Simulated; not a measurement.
# One atom changed in wurtzite SiC, supercell

Question: what does Ge on a Si site do to the bonds and levels near the site?

Main program and level: unnamed code; Kohn-Sham DFT, revPBE, PAW, plane waves.

### 1. Starting point

The cell holds 72 atoms: 36 Si and 36 C. Cell: a = 9.228 Å, b = 9.228 Å, c = 10.096 Å, α = 90.0°, β = 90.0°, γ = 120.0°. Wurtzite SiC (a = 3.076 A, c = 5.048 A), 3 x 3 x 2 conventional cells; positions undisplaced.

### 2. The script

The script builds the cell with ASE, so the structure can be rebuilt from this text. The cell is 7.9 Å or more across in its periodic directions, and the Γ point alone is taken as a first sampling. That is coarse for a crystal this narrow. A smearing of 0.025 eV is typed, for levels that come near the Fermi level; it changes nothing where a wide gap is open. No cutoff is typed, so the potentials' recommended one is used (420 eV). Relaxations have a force tolerance of 0.05 eV/Å and at most 120 steps, at fixed cell. The atoms of both cells are relaxed, so that the comparison isn't against displaced atoms; any strain of the cell stays.

substitute.py

```python
import time
import warnings
from pathlib import Path
import numpy as np
from ase.build import bulk
from ase.geometry import find_mic
import dft as az

warnings.simplefilter("ignore", az.DeckWarning)
u = bulk('SiC', 'wurtzite', a=3.076, c=5.048, u=0.375)
atoms = u.repeat([3, 3, 2])
atoms.wrap()
print(atoms.get_chemical_formula(), "-", len(atoms), "atoms; cell", atoms.cell.cellpar().round(3))

def setup(atoms):
    return (
        az.Crystal.from_ase(atoms)
        .calculation()
        .functional("revpbe")
        .kpoints(1, 1, 1)
        .occupations("fermi_dirac", width=0.025)
    )

def relaxed(atoms):
    steps = []
    calc = setup(atoms).relax(force_tolerance=0.05, max_steps=120).forces()
    keep = lambda event: steps.append(event["data"]) if event["event"] == "relax_step" and event["data"].get("accepted", True) else None
    try:
        az.Session.from_yaml(calc.to_yaml()).plan(threads=4).execute(on_event=keep)
    except az.NonConvergedError as error:
        print("relaxation stopped at the step limit:", str(error).split(". ")[0])
    final = atoms.copy()
    if steps[-1].get("cell"):
        final.set_cell(steps[-1]["cell"]["cell_ang"])
    final.positions = steps[-1]["positions_ang"]
    print(f"{len(steps)} steps, energy change {steps[-1]['lagrangian_ev'] - steps[0]['lagrangian_ev']:+.3f} eV, largest force component {steps[-1]['allowed_force_max_ev_ang']:.3f} eV/A", flush=True)
    return final

def gap_of(report):
    e = np.concatenate(report["eigenvalues_ev"]); f = np.concatenate(report["occupations"])
    f = f / f.max()  # a half-filled level counts on both sides, so the gap is then zero
    return e[f > 0.3].max(), e[f < 0.7].min()

site = 66
where = atoms.positions[site].copy()
changed = atoms.copy()
changed[site].symbol = "Ge"
valence = {'Si': 4, 'C': 4, 'Ge': 14}
results = {}
for name, cell in (("as built", atoms), ("Ge on site 66", changed)):
    start = time.time()
    final = relaxed(cell)
    final.set_constraint()
    out = setup(final).forces().band_table().populations(orbitals="intrinsic").run(threads=4)
    r = out.report
    rows = np.genfromtxt(Path(out.write_results(name.replace(" ", "_"))) / "populations.tsv", dtype=str, comments="#")
    q = np.array([valence[x] for x in final.symbols]) - np.bincount(rows[:, 0].astype(int), weights=rows[:, 4:].astype(float).sum(1))
    homo, lumo = gap_of(r)
    results[name] = r["free_energy_ev"]
    print(f"\n{name}: F = {r['free_energy_ev']:.4f} eV, gap {max(lumo - homo, 0):.3f} eV, moment {r['magnetization_mub']:.2f} muB, largest force {np.linalg.norm(r['forces_ev_ang'], axis=1).max():.3f} eV/A, {time.time() - start:.0f} s")
    centre = final.positions[site] if len(final) == len(atoms) else where
    where = centre
    d = np.linalg.norm(find_mic(final.positions - centre, final.cell)[0], axis=1)
    moved = np.linalg.norm(find_mic(final.positions - cell.positions, final.cell)[0], axis=1)
    print("  nearest the site: atom, distance (A), charge (e), move in the relaxation (A)")
    for a in np.argsort(d)[:9]:
        print(f"  {final.symbols[a]:2s}{a:4d} {d[a]:7.3f} {q[a]:+7.3f} {moved[a]:7.3f}")
    levels = np.sort(np.concatenate(r["eigenvalues_ev"])) - r["fermi_energy_ev"]
    middle = np.searchsorted(levels, 0)
    print("  levels about E_F (eV):", levels[max(middle - 6, 0) : middle + 6].round(2).tolist())
first, second = results.values()
print(f"\nF(changed) - F(as built) = {second - first:.3f} eV (no chemical potentials taken off)")
```

Run with:

```bash
$ python substitute.py
```

The program printed:

```text
C36Si36 - 72 atoms; cell [  9.228   9.228  10.096  90.     90.    120.   ]
3 steps, energy change -0.055 eV, largest force component 0.003 eV/A

as built: F = -32040.3354 eV, gap 2.304 eV, moment 0.00 muB, largest force 0.004 eV/A, 15 s
  nearest the site: atom, distance (A), charge (e), move in the relaxation (A)
  Si  66   0.000  +1.083   0.007
  C   67   1.880  -1.083   0.007
  C   51   1.880  -1.083   0.007
  C    3   1.880  -1.083   0.007
  C   65   1.906  -1.083   0.007
  Si  42   3.076  +1.083   0.007
  Si  58   3.076  +1.083   0.007
  Si  34   3.076  +1.083   0.007
  Si  18   3.076  +1.083   0.007
  levels about E_F (eV): [-1.87, -1.87, -1.87, -1.19, -1.15, -1.15, 1.15, 1.15, 2.21, 2.21, 2.21, 2.21]
4 steps, energy change -0.291 eV, largest force component 0.015 eV/A

Ge on site 66: F = -35699.8403 eV, gap 2.305 eV, moment 0.00 muB, largest force 0.015 eV/A, 20 s
  nearest the site: atom, distance (A), charge (e), move in the relaxation (A)
  Ge  66   0.000  +0.916   0.009
  C   67   1.950  -1.047   0.062
  C   51   1.950  -1.047   0.062
  C    3   1.950  -1.047   0.062
  C   65   1.975  -1.046   0.090
  Si  42   3.087  +1.086   0.014
  Si  34   3.087  +1.086   0.014
  Si  58   3.087  +1.086   0.014
  Si  18   3.087  +1.086   0.014
  levels about E_F (eV): [-1.89, -1.84, -1.84, -1.2, -1.15, -1.15, 1.15, 1.15, 2.11, 2.18, 2.18, 2.19]

F(changed) - F(as built) = -3659.505 eV (no chemical potentials taken off)
```

It took 36 s on 4 threads of Arm Neoverse V1, shared host; peak memory 1 GiB; 2.1 min of CPU time.

### 3. What came out

```
distance to the 4 nearest C                    : 1.887 → 1.956 Å on average
energy difference, no chemical potentials      : -3659.5 eV
charge on the site (intrinsic atomic orbitals) : +1.08 e (Si) → +0.92 e (Ge)
gap on the mesh                                : 2.30 → 2.30 eV
```

With Ge in place of Si the distance from the site to its first shell goes from 1.887 to 1.956 Å for the 4 C. The charges come from a minimal basis that differs from element to element, so they are compared loosely. The distance between filled and empty levels goes from 2.30 to 2.30 eV. The levels of the two cells aren't aligned or projected, so a change can't be laid to the new atom's own level or to a shifted band edge. The changed cell keeps 6 symmetry operations, so a distortion of lower symmetry wasn't tested. Only the neutral cell was run, with its images one cell apart, and the energy difference becomes a formation energy only with chemical potentials. Unless the band edges fold onto the sampled k-points, the gap at this level is narrower than the printed one, by up to an eV in wide bands, and a small gap may close. Local and semilocal functionals put gaps too low. The library's default PAW files were made with PBE. The k-sampling is coarse for a crystal this narrow and wasn't tested: gaps can be off by tenths of an eV or more and small forces by their own size; differences on the same mesh are the more reliable part, a hybrid's apart. Spin–orbit coupling is left out, and it can shift gaps where Ge states form a band edge.

[Logs are printed without paths, hosts, clocks, repeated set-up lines and the standing remarks that a program may print on its own settings, such as how far it seeks lower states.]

[Hosts, paths, dates, database ids (printed as entryN), source tags and the programs' standing remarks are cut or masked in the printed files.]

[Scripts of this kind were picked in part by their result: those with far moves, changed bonds, near-zero gaps or large misses at database cells are mostly left out.]
